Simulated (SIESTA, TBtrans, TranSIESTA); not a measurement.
# CN in line between two Au chains: electron transport, part 2 of 3

Aim: how much does the transmission of CN in line between two Au chains hang on the level of theory, and what does each level cost? The current runs along the third cell vector; the first and last atoms are layers of the leads.

SIESTA 5.4.2, TranSIESTA 5.4.2 and TBtrans 5.4.2; PBE, numerical atomic orbitals (DZP), PseudoDojo norm-conserving files converted to PSML; other levels are named step by step (the session's first sound run).

So far. Step 2 (One principal layer of the lead): SIESTA lists orbital radii in bohr. The longest on the lead's atoms, 6.13 bohr, is 3.24 Å, so two such orbitals overlap up to 6.49 Å; the nearest atoms of layers two apart are 10.40 Å apart. The projectors of the pseudopotentials let the Hamiltonian reach a little farther than the overlap. Step 3 (Self-consistent junction, 0 V, case PBE, DZP): The open region is not held to a fixed charge; it ends 0.0067 electron over neutrality, which is small.

## Step 4: T(E) at 0 V, case PBE, DZP

This step: PBE, numerical atomic orbitals (DZP), PseudoDojo norm-conserving files converted to PSML; open system by non-equilibrium Green functions (TBtrans 5.4.2).

T(E) comes from the Green function of the saved Hamiltonian with both leads attached, energy by energy.

The input, TBT.fdf:

```
TS.Voltage 0 eV
%block TBT.k
  1 0 0 0.0
  0 1 0 0.0
  0 0 1 0.0
%endblock TBT.k
%block TBT.Contour.line
  from -2.0125 eV to 2.0125 eV
  delta 0.025 eV
  method mid-rule
%endblock TBT.Contour.line
TBT.T.Bulk true
TBT.DOS.Gf true
TBT.T.Eig 3
TBT.Elecs.Eta 0.0001 eV
TBT.DOS.A true
TBT.Current.Orb true
%include DEV.fdf
```

Command:

```
> OMP_NUM_THREADS=1 mpirun -n 2 tbtrans TBT.fdf > dzp.tbt0.out
```

Output:

```text
[set-up: chosen lines alone; mixer, timer, moment and ruler lines and repeats of a warning are left out throughout]
                           *  WELCOME TO TBtrans  *
reinit: Reading from file TBT.fdf
reinit: System Label: DEV
tbt: Number of transport k-points = 1
tbt: Electronic temperature (reference)             =  300.0000 K
tbt: No applied bias
tbt:           >> Electrodes <<
tbt: >> Left
tbt:   Chemical shift                               =    0.000000 eV
tbt:   Electronic temperature                       =  300.000000 K
tbt:   Electrode self-energy imaginary Eta          =  0.1000E-03 eV
tbt: >> Right
tbt:   Chemical shift                               =    0.000000 eV
tbt:   Electronic temperature                       =  300.000000 K
tbt:   Electrode self-energy imaginary Eta          =  0.1000E-03 eV
ts:              >> TBtrans contour <<
 Left principal cell is perfect!
 Right principal cell is perfect!
Region (6): [A]-device
  [ 4 -- 9 ]
  [ 1 -- 3 ]
  [ 4 -- 5 ]
  [ 10 -- 12 ]
  [ 8 -- 9 ]
Region (4): [TRI] device region
tbt: [memory] sum of electrode and sparse: 774.945 kB
tbt: Estimated file size of DEV.TBT.nc: 4.478 MB
[...]
Currents (ensure entire Fermi function window):
Left -> Right, V [V] / I [A]:  0.00000     V /  0.00000     A
Left -> Right, V [V] / P [W]:  0.00000     V /  0.00000     W
```

Run time: 2.3 s. Hardware: 2 MPI ranks of Arm Neoverse V2, shared host; peak memory 0.18 GiB.

Numbers from this step:

| Quantity | Value |
| --- | --- |
| transmission at the Fermi level | 0.1524 |
| open channels of the lead | 0.9996 |
| conductance | 0.1892 G₀ |
| thermopower | 61.08 μV/K |

One spin. The transmission by energy, zero at the Fermi level:

energy (eV), transmission and a bar:
```
   -2.000       1.66 ######################
   -1.800       1.80 ########################
   -1.600       1.86 #########################
   -1.400       1.88 #########################
   -1.200       2.05 ############################
   -1.125       2.21 ##############################
   -1.000       1.62 ######################
   -0.800       1.34 ##################
   -0.600       1.10 ###############
   -0.400       0.88 ############
   -0.200       0.62 ########
    0.000       0.15 ##
    0.200       0.09 #
    0.400       0.06 
    0.600       0.05 
    0.800       0.05 
    1.000       0.04 
    1.200       0.04 
    1.400       0.04 
    1.600       0.04 
    1.800       0.04 
    2.000       0.03
```

Mulliken DOS an atom, one spin over height of the atomic layer and energy from the Fermi level.

Values in states/eV, 22 rows by 6 columns, each cell a mean:
```
0.0 0.1 0.0 0.0 0.1 0.0
0.0 0.1 0.0 0.0 0.1 0.0
0.0 0.1 0.0 0.0 0.1 0.0
0.0 0.1 0.0 0.0 0.1 0.0
0.0 0.1 0.0 0.0 0.1 0.0
0.1 0.1 0.0 0.0 0.1 0.0
0.1 0.1 0.0 0.0 0.1 0.1
0.1 0.1 0.0 0.0 0.1 0.1
0.1 0.1 0.0 0.0 0.1 0.1
0.2 0.1 0.0 0.0 0.1 0.2
0.4 0.1 0.0 0.0 0.1 0.4
1.5 0.3 0.1 0.1 0.5 2.0
2.0 0.5 0.1 0.1 0.9 2.3
1.7 0.6 0.1 0.1 1.1 1.7
1.8 0.8 0.2 0.2 1.4 1.5
7.7 1.2 0.2 0.2 2.3 5.4
3.7 2.2 0.2 0.2 2.3 2.3
1.2 1.7 0.2 0.2 1.2 0.5
0.7 0.7 0.2 0.2 0.8 0.4
0.7 0.5 0.2 0.2 0.7 0.5
0.7 0.5 0.2 0.2 0.6 0.7
0.7 0.4 0.2 0.2 0.5 0.9
```
Columns: height of the atomic layer (Å) from 9.1 to 19.3 (not evenly spaced); rows upwards: energy from the Fermi level (eV) from -2 to 2.

One spin. Table of open channels of the lead by energy, zero at the Fermi level:

| energy (eV) | open channels of the lead |
| --- | --- |
| -2.000 | 3.00 |
| -1.900 | 3.00 |
| -1.800 | 3.00 |
| -1.700 | 3.00 |
| -1.600 | 3.00 |
| -1.500 | 3.00 |
| -1.400 | 3.00 |
| -1.300 | 3.00 |
| -1.200 | 3.00 |
| -1.100 | 4.99 |
| -1.000 | 5.99 |
| -0.900 | 5.99 |
| -0.800 | 5.99 |
| -0.700 | 4.00 |
| -0.600 | 4.00 |
| -0.500 | 4.00 |
| -0.400 | 4.00 |
| -0.300 | 4.00 |
| -0.200 | 4.00 |
| -0.100 | 3.00 |
| 0.000 | 1.000 |
| 0.100 | 1.000 |
| 0.200 | 1.000 |
| 0.300 | 1.000 |
| 0.400 | 1.000 |
| 0.500 | 1.000 |
| 0.600 | 1.000 |
| 0.700 | 1.000 |
| 0.800 | 1.000 |
| 0.900 | 1.000 |
| 1.000 | 1.000 |
| 1.100 | 1.000 |
| 1.200 | 1.000 |
| 1.300 | 1.000 |
| 1.400 | 1.000 |
| 1.500 | 1.000 |
| 1.600 | 1.000 |
| 1.700 | 1.000 |
| 1.800 | 1.000 |
| 1.900 | 1.000 |
| 2.000 | 1.000 |

The density of states, device has structure finer than the step of the table below, so its rows give means over 0.1 eV, whole bins alone (the curve runs from -2 to 2 eV). Peaks (eV: height): -0.72: 34.5.

One spin; device region. The density of states, device by energy, zero at the Fermi level; means over each step:

energy (eV), density of states, device (states/eV) and a bar:
```
     -1.9        3.0 ####
     -1.8        2.9 ####
     -1.7        2.9 ####
     -1.6        2.8 ####
     -1.5        2.9 ####
     -1.4        3.0 ####
     -1.3        3.3 #####
     -1.2        4.2 #######
     -1.1        8.3 #############
     -1.0       11.2 ##################
     -0.9       13.2 ######################
     -0.8       18.3 ##############################
     -0.7       14.8 ########################
     -0.6        5.0 ########
     -0.5        5.3 ########
     -0.4        5.6 #########
     -0.3        5.9 #########
     -0.2        6.1 ##########
     -0.1        5.0 ########
      0.0        1.9 ###
      0.1        1.1 #
      0.2        0.8 #
      0.3        0.6 #
      0.4        0.5 
      0.5        0.5 
      0.6        0.4 
      0.7        0.4 
      0.8        0.4 
      0.9        0.3 
      1.0        0.3 
      1.1        0.3 
      1.2        0.3 
      1.3        0.3 
      1.4        0.3 
      1.5        0.3 
      1.6        0.3 
      1.7        0.3 
      1.8        0.3 
      1.9        0.3
```

Eigenchannel transmission against energy, zero at the Fermi level:

| energy (eV) | channel 1 | channel 2 | channel 3 |
| --- | --- | --- | --- |
| -2.000 | 0.769 | 0.769 | 0.116 |
| -1.900 | 0.805 | 0.805 | 0.126 |
| -1.800 | 0.830 | 0.830 | 0.138 |
| -1.700 | 0.841 | 0.841 | 0.155 |
| -1.600 | 0.840 | 0.840 | 0.178 |
| -1.500 | 0.828 | 0.828 | 0.213 |
| -1.400 | 0.805 | 0.805 | 0.270 |
| -1.300 | 0.774 | 0.774 | 0.371 |
| -1.200 | 0.737 | 0.737 | 0.578 |
| -1.100 | 0.795 | 0.697 | 0.697 |
| -1.000 | 0.655 | 0.655 | 0.307 |
| -0.900 | 0.612 | 0.612 | 0.267 |
| -0.800 | 0.568 | 0.568 | 0.204 |
| -0.700 | 0.523 | 0.523 | 0.170 |
| -0.600 | 0.476 | 0.476 | 0.152 |
| -0.500 | 0.426 | 0.426 | 0.144 |
| -0.400 | 0.371 | 0.371 | 0.143 |
| -0.300 | 0.306 | 0.306 | 0.150 |
| -0.200 | 0.227 | 0.227 | 0.169 |
| -0.100 | 0.222 | 0.122 | 0.122 |
| 0.000 | 0.152 | 6.3e-8 | 6.3e-8 |
| 0.100 | 0.113 | 1.2e-9 | 1.2e-9 |
| 0.200 | 0.0893 | 2.0e-10 | 2.0e-10 |
| 0.300 | 0.0744 | 5.8e-11 | 5.8e-11 |
| 0.400 | 0.0646 | 2.2e-11 | 2.2e-11 |
| 0.500 | 0.0578 | 9.9e-12 | 9.9e-12 |
| 0.600 | 0.0530 | 5.1e-12 | 5.1e-12 |
| 0.700 | 0.0495 | 2.8e-12 | 2.8e-12 |
| 0.800 | 0.0468 | 1.7e-12 | 1.7e-12 |
| 0.900 | 0.0447 | 1.1e-12 | 1.1e-12 |
| 1.000 | 0.0430 | 7.4e-13 | 7.4e-13 |
| 1.100 | 0.0416 | 5.2e-13 | 5.2e-13 |
| 1.200 | 0.0404 | 3.9e-13 | 3.9e-13 |
| 1.300 | 0.0394 | 3.0e-13 | 3.0e-13 |
| 1.400 | 0.0386 | 2.4e-13 | 2.4e-13 |
| 1.500 | 0.0378 | 1.9e-13 | 1.9e-13 |
| 1.600 | 0.0371 | 1.6e-13 | 1.6e-13 |
| 1.700 | 0.0364 | 1.4e-13 | 1.4e-13 |
| 1.800 | 0.0357 | 1.3e-13 | 1.3e-13 |
| 1.900 | 0.0351 | 1.2e-13 | 1.2e-13 |
| 2.000 | 0.0345 | 1.1e-13 | 1.1e-13 |

The conductance is 0.189 G0. That is a thermal mean; T at the Fermi level itself gives 0.152 G0. The thermopower is positive, since T(E) falls through the Fermi level. By hand: With G0 = 2e²/h = 77.48 µS, G = 0.189 × 77.48 µS = 14.7 µS, a resistance of 68.2 kΩ.

## Step 5: Self-consistent junction, 0 V, case periodic cell

This step: PBE, numerical atomic orbitals (DZP), PseudoDojo norm-conserving files converted to PSML; periodic run of the junction (SIESTA 5.4.2).

Changed here: periodic cell. A periodic run needs no contour and no self-energies in its cycle; at zero bias it agrees with the open one where the leads screen well.

The input, DEV.fdf:

```
SystemLabel DEV
NumberOfAtoms 12
NumberOfSpecies 3
%block ChemicalSpeciesLabel
  1 79 Au
  2 6 C
  3 7 N
%endblock ChemicalSpeciesLabel
LatticeConstant 1.0 Ang
%block LatticeVectors
  9.000000 0.000000 0.000000
  0.000000 9.000000 0.000000
  0.000000 0.000000 28.434100
%endblock LatticeVectors
AtomicCoordinatesFormat Ang
%block AtomicCoordinatesAndAtomicSpecies
  4.500000 4.500000 1.300000 1
  4.500000 4.500000 3.900000 1
  4.500000 4.500000 6.500000 1
  4.500000 4.500000 9.100000 1
  4.500000 4.500000 11.700000 1
  4.500000 4.500000 13.639100 2
  4.500000 4.500000 14.819100 3
  4.500000 4.500000 16.734100 1
  4.500000 4.500000 19.334100 1
  4.500000 4.500000 21.934100 1
  4.500000 4.500000 24.534100 1
  4.500000 4.500000 27.134100 1
%endblock AtomicCoordinatesAndAtomicSpecies
XC.Functional GGA
XC.Authors PBE
PAO.BasisSize DZP
PAO.EnergyShift 0.01 Ry
PAO.SplitNorm 0.15
Mesh.Cutoff 300 Ry
ElectronicTemperature 300 K
Spin non-polarized
MaxSCFIterations 200
SCF.MustConverge true
SCF.DM.Tolerance 0.0001
SCF.H.Tolerance 0.001 eV
SCF.Mixer.Method Pulay
SCF.Mixer.Weight 0.1
SCF.Mixer.History 10
WriteMullikenPop 1
%block kgrid.MonkhorstPack
  1 0 0 0.0
  0 1 0 0.0
  0 0 6 0.0
%endblock kgrid.MonkhorstPack
%block TS.Elecs
  Left
  Right
%endblock TS.Elecs
%block TS.Elec.Left
  HS ELEC.TSHS
  chemical-potential Left
  semi-inf-direction -A3
  electrode-position 1
  bulk true
  Eta 0.0001 eV
  Out-of-core true
  tbt.Out-of-core false
%endblock TS.Elec.Left
%block TS.Elec.Right
  HS ELEC.TSHS
  chemical-potential Right
  semi-inf-direction +A3
  electrode-position end -1
  bulk true
  Eta 0.0001 eV
  Out-of-core true
  tbt.Out-of-core false
%endblock TS.Elec.Right
%block TS.ChemPots
  Left
  Right
%endblock TS.ChemPots
%block TS.ChemPot.Left
  mu V/2
  contour.eq
    begin
      C-Left
      T-Left
    end
%endblock TS.ChemPot.Left
%block TS.Contour.C-Left
  part circle
  from -130.0 eV + V/2 to -10 kT + V/2
  points 40
  method g-legendre
%endblock TS.Contour.C-Left
%block TS.Contour.T-Left
  part tail
  from prev to inf
  points 10
  method g-fermi
%endblock TS.Contour.T-Left
%block TS.ChemPot.Right
  mu -V/2
  contour.eq
    begin
      C-Right
      T-Right
    end
%endblock TS.ChemPot.Right
%block TS.Contour.C-Right
  part circle
  from -130.0 eV - V/2 to -10 kT - V/2
  points 40
  method g-legendre
%endblock TS.Contour.C-Right
%block TS.Contour.T-Right
  part tail
  from prev to inf
  points 10
  method g-fermi
%endblock TS.Contour.T-Right
TS.Elecs.Neglect.Principal true
TS.Contours.Eq.Pole 2.5 eV
%block TS.Contours.nEq
  neq
%endblock TS.Contours.nEq
%block TS.Contour.nEq.neq
  part line
  from -|V|/2 - 5 kT to |V|/2 + 5 kT
  delta 0.02 eV
  method mid-rule
%endblock TS.Contour.nEq.neq
SaveElectrostaticPotential true
DM.UseSaveDM true
SolutionMethod diagon
TS.HS.Save true
```

Command:

```
> OMP_NUM_THREADS=1 mpirun -n 2 siesta DEV.fdf > periodic.scf0.out
```

Output:

```text
[...]
initatomlists: Number of atoms, orbitals, and projectors:     12   216   266
siesta: k-grid: Number of k-points = 4
Attempting to read DM from file... Failed...
InitMesh: MESH = 96 x 96 x 300 = 2764800
[...]
iscf     Eharris(eV)        E_KS(eV)     FreeEng(eV)     dDmax    Ef(eV) dHmax(eV)
[...]
scf:   17   -40733.787820   -40733.787943   -40733.847284  0.001213 -5.323646  0.004086
   scf:   18   -40733.787893   -40733.787918   -40733.847286  0.000228 -5.323874  0.003525
   scf:   19   -40733.787893   -40733.787906   -40733.847288  0.000253 -5.324465  0.000955
   scf:   20   -40733.787874   -40733.787890   -40733.847288  0.000096 -5.324658  0.000387
[...]
SCF Convergence by DM+H criterion
max |DM_out - DM_in|         :     0.0000961686
max |H_out - H_in|      (eV) :     0.0003869869
SCF cycle converged after 20 iterations
siesta:         Total =  -40733.787890
siesta:         Fermi =      -5.324658
dhscf: Vacuum level (max, mean) =    0.371181    0.173785 eV
Job completed
```

Run time: 23 s. Hardware: 2 MPI ranks; peak memory 0.68 GiB.

Counted from each run's Fermi level, the end layer's on-site energies lie 0.039 eV from those of the bulk electrode, a small step on average. The largest force on an atom between the electrode layers is 1.3 eV/Å, so this geometry lies well off its minimum at this level.

## Step 6: Transmission at zero bias, case periodic cell

This step: PBE, numerical atomic orbitals (DZP), PseudoDojo norm-conserving files converted to PSML; Hamiltonian of the periodic cell between leads' self-energies (TBtrans 5.4.2).

Edit TBT.fdf of step 4 so:

```diff
@@ -1,2 +1,3 @@
 TS.Voltage 0 eV
+TBT.HS DEV.TSHS
 %block TBT.k
```

Command:

```
> OMP_NUM_THREADS=1 mpirun -n 2 tbtrans TBT.fdf > periodic.tbt0.out
```

Output:

```text
[set-up: chosen lines alone; mixer, timer, moment and ruler lines and repeats of a warning are left out throughout]
                           *  WELCOME TO TBtrans  *
reinit: Reading from file TBT.fdf
reinit: System Label: DEV
tbt: Number of transport k-points = 1
tbt: Electronic temperature (reference)             =  300.0000 K
tbt: No applied bias
tbt:           >> Electrodes <<
tbt: >> Left
tbt:   Chemical shift                               =    0.000000 eV
tbt:   Electronic temperature                       =  300.000000 K
[...]
tbt:   Chemical shift                               =    0.000000 eV
tbt:   Electronic temperature                       =  300.000000 K
tbt:   Electrode self-energy imaginary Eta          =  0.1000E-03 eV
ts:              >> TBtrans contour <<
 Left principal cell is perfect!
 Right principal cell is perfect!
Region (6): [A]-device
  [ 4 -- 9 ]
  [ 1 -- 3 ]
  [ 4 -- 5 ]
  [ 10 -- 12 ]
  [ 8 -- 9 ]
Region (4): [TRI] device region
tbt: [memory] sum of electrode and sparse: 774.945 kB
tbt: Estimated file size of DEV.TBT.nc: 4.478 MB
[...]
Currents (ensure entire Fermi function window):
Left -> Right, V [V] / I [A]:  0.00000     V /  0.00000     A
Left -> Right, V [V] / P [W]:  0.00000     V /  0.00000     W
```

Elapsed: 2.4 s, on 2 MPI ranks; peak memory 0.19 GiB.

One spin. The transmission by energy, zero at the Fermi level:

energy (eV), transmission and a bar:
```
   -2.000       1.64 ######################
   -1.800       1.78 ########################
   -1.600       1.85 #########################
   -1.400       1.88 #########################
   -1.200       2.04 ###########################
   -1.100       2.23 ##############################
   -1.000       1.67 ######################
   -0.800       1.37 ##################
   -0.600       1.12 ###############
   -0.400       0.89 ############
   -0.200       0.63 ########
    0.000       0.16 ##
    0.200       0.09 #
    0.400       0.07 
    0.600       0.06 
    0.800       0.05 
    1.000       0.04 
    1.200       0.04 
    1.400       0.04 
    1.600       0.04 
    1.800       0.04 
    2.000       0.04
```

The conductance is 0.193 G0, 2.0 % over that of the case PBE, DZP. That is a thermal mean; T at the Fermi level itself gives 0.155 G0. The thermopower is positive, since T(E) falls through the Fermi level.

## Step 7: The junction at zero bias, case basis TZP

This step: PBE, numerical atomic orbitals (TZP), PseudoDojo norm-conserving files converted to PSML; open system by non-equilibrium Green functions (TranSIESTA 5.4.2).

Changed here: basis TZP. A smaller basis is cheaper as a rule and a larger one more complete; the conductance shows what that is worth. The electrode was run again at this level first.

Edit DEV.fdf of step 5 so:

```diff
@@ -31,3 +31,3 @@
 XC.Authors PBE
-PAO.BasisSize DZP
+PAO.BasisSize TZP
 PAO.EnergyShift 0.01 Ry
@@ -39,4 +39,6 @@
 SCF.MustConverge true
-SCF.DM.Tolerance 0.0001
-SCF.H.Tolerance 0.001 eV
+SCF.DM.Tolerance 0.002
+SCF.H.Tolerance 0.03 eV
+TS.SCF.DM.Tolerance 0.0001
+TS.SCF.H.Tolerance 2.205e-04 Ry
 SCF.Mixer.Method Pulay
@@ -131,3 +133,5 @@
 DM.UseSaveDM true
-SolutionMethod diagon
-TS.HS.Save true
+SolutionMethod transiesta
+TS.Voltage 0 eV
+TS.SCF.dQ.Converge false
+TS.Contours.nEq.Eta 0.005 eV
```

Command:

```
> OMP_NUM_THREADS=1 mpirun -n 2 siesta DEV.fdf > tzp.scf0.out
```

Output:

```text
[...]
initatomlists: Number of atoms, orbitals, and projectors:     12   284   266
siesta: k-grid: Number of k-points = 4
ts: Voltage                                         =    0.0000 Volts
Attempting to read DM, EDM from TSDE file... Failed...
Attempting to read DM from file... Failed...
InitMesh: MESH = 96 x 96 x 300 = 2764800
[...]
iscf     Eharris(eV)        E_KS(eV)     FreeEng(eV)     dDmax    Ef(eV) dHmax(eV)
[...]
ts-scf:    9   -48125.257382   -48125.274702   -48125.274702  0.001560 -5.358699  0.003416
[...]
ts-q:    84.636    56.511     0.442    56.512     0.439  0.574E-02
ts-scf:   12   -48125.277829   -48125.277787   -48125.277787  0.000051 -5.358699  0.000085
[...]
SCF Convergence by DM+H criterion
max |DM_out - DM_in|         :     0.0000505733
max |H_out - H_in|      (eV) :     0.0000851293
     Q(TS) - Q(dev)          :     0.0057413831
SCF cycle converged after 12 iterations
Total charge                  [Q]  :    199.00574
Excess charge                [dQ]  :  5.74138E-03
siesta:         Total =  -40735.180472
siesta:         Fermi =      -5.358699
dhscf: Vacuum level (max, mean) =    0.299392    0.111427 eV
Job completed
```

Run time: 36 s. Hardware: 2 MPI ranks; peak memory 0.73 GiB.

The open region is not held to a fixed charge; it ends 0.0057 electron over neutrality, which is small. The largest force on an atom between the electrode layers and over 3 Å from them is 1.1 eV/Å, so this geometry lies well off its minimum at this level.

## Step 8: T(E) at 0 V, case basis TZP

This step: PBE, numerical atomic orbitals (TZP), PseudoDojo norm-conserving files converted to PSML; open system by non-equilibrium Green functions (TBtrans 5.4.2).

Edit TBT.fdf of step 6 so:

```diff
@@ -1,3 +1,2 @@
 TS.Voltage 0 eV
-TBT.HS DEV.TSHS
 %block TBT.k
```

Command:

```
> OMP_NUM_THREADS=1 mpirun -n 2 tbtrans TBT.fdf > tzp.tbt0.out
```

Output:

```text
[set-up: chosen lines alone; mixer, timer, moment and ruler lines and repeats of a warning are left out throughout]
                           *  WELCOME TO TBtrans  *
reinit: Reading from file TBT.fdf
reinit: System Label: DEV
tbt: Number of transport k-points = 1
tbt: Electronic temperature (reference)             =  300.0000 K
tbt: No applied bias
tbt:           >> Electrodes <<
tbt: >> Left
tbt:   Chemical shift                               =    0.000000 eV
tbt:   Electronic temperature                       =  300.000000 K
[...]
tbt:   Chemical shift                               =    0.000000 eV
tbt:   Electronic temperature                       =  300.000000 K
tbt:   Electrode self-energy imaginary Eta          =  0.1000E-03 eV
ts:              >> TBtrans contour <<
 Left principal cell is perfect!
 Right principal cell is perfect!
Region (6): [A]-device
  [ 4 -- 9 ]
  [ 1 -- 3 ]
  [ 4 -- 5 ]
  [ 10 -- 12 ]
  [ 8 -- 9 ]
Region (3): [TRI] device region
tbt: [memory] sum of electrode and sparse: 1.360 MB
tbt: Estimated file size of DEV.TBT.nc: 7.731 MB
[...]
Currents (ensure entire Fermi function window):
Left -> Right, V [V] / I [A]:  0.00000     V /  0.00000     A
Left -> Right, V [V] / P [W]:  0.00000     V /  0.00000     W
```

Elapsed: 4.2 s, on 2 MPI ranks; peak memory 0.19 GiB.

One spin. Transmission against energy, zero at the Fermi level:

energy (eV), transmission and a bar:
```
   -2.000       1.62 ######################
   -1.900       1.72 #######################
   -1.800       1.79 ########################
   -1.700       1.84 #########################
   -1.600       1.87 #########################
   -1.500       1.88 #########################
   -1.400       1.89 ##########################
   -1.300       1.93 ##########################
   -1.200       2.06 ############################
   -1.125       2.21 ##############################
   -1.100       2.20 ##############################
   -1.000       1.59 #####################
   -0.900       1.49 ####################
   -0.800       1.32 ##################
   -0.700       1.20 ################
   -0.600       1.10 ###############
   -0.500       1.00 #############
   -0.400       0.90 ############
   -0.300       0.80 ###########
   -0.200       0.68 #########
   -0.100       0.51 #######
    0.000       0.15 ##
    0.100       0.11 #
    0.200       0.09 #
    0.300       0.07 #
    0.400       0.06 
    0.500       0.06 
    0.600       0.05 
    0.700       0.05 
    0.800       0.04 
    0.900       0.04 
    1.000       0.04 
    1.100       0.04 
    1.200       0.04 
    1.300       0.04 
    1.400       0.04 
    1.500       0.04 
    1.600       0.04 
    1.700       0.04 
    1.800       0.03 
    1.900       0.03 
    2.000       0.03
```

The conductance is 0.199 G0, 5.2 % over that of the case PBE, DZP. That is a thermal mean; T at the Fermi level itself gives 0.152 G0. The thermopower is positive, since T(E) falls through the Fermi level.

(Continued in part 3 of 3.)

[Logs are printed without paths, hosts, clocks, repeated set-up lines and the standing remarks that a program may print on its own settings, such as how far it seeks lower states.]

[Hosts, paths, dates, database ids (printed as entryN), source tags and the programs' standing remarks are cut or masked in the printed files.]

[The hand estimate by Mott's formula is printed only where it lies within 25 % of the full integral.]
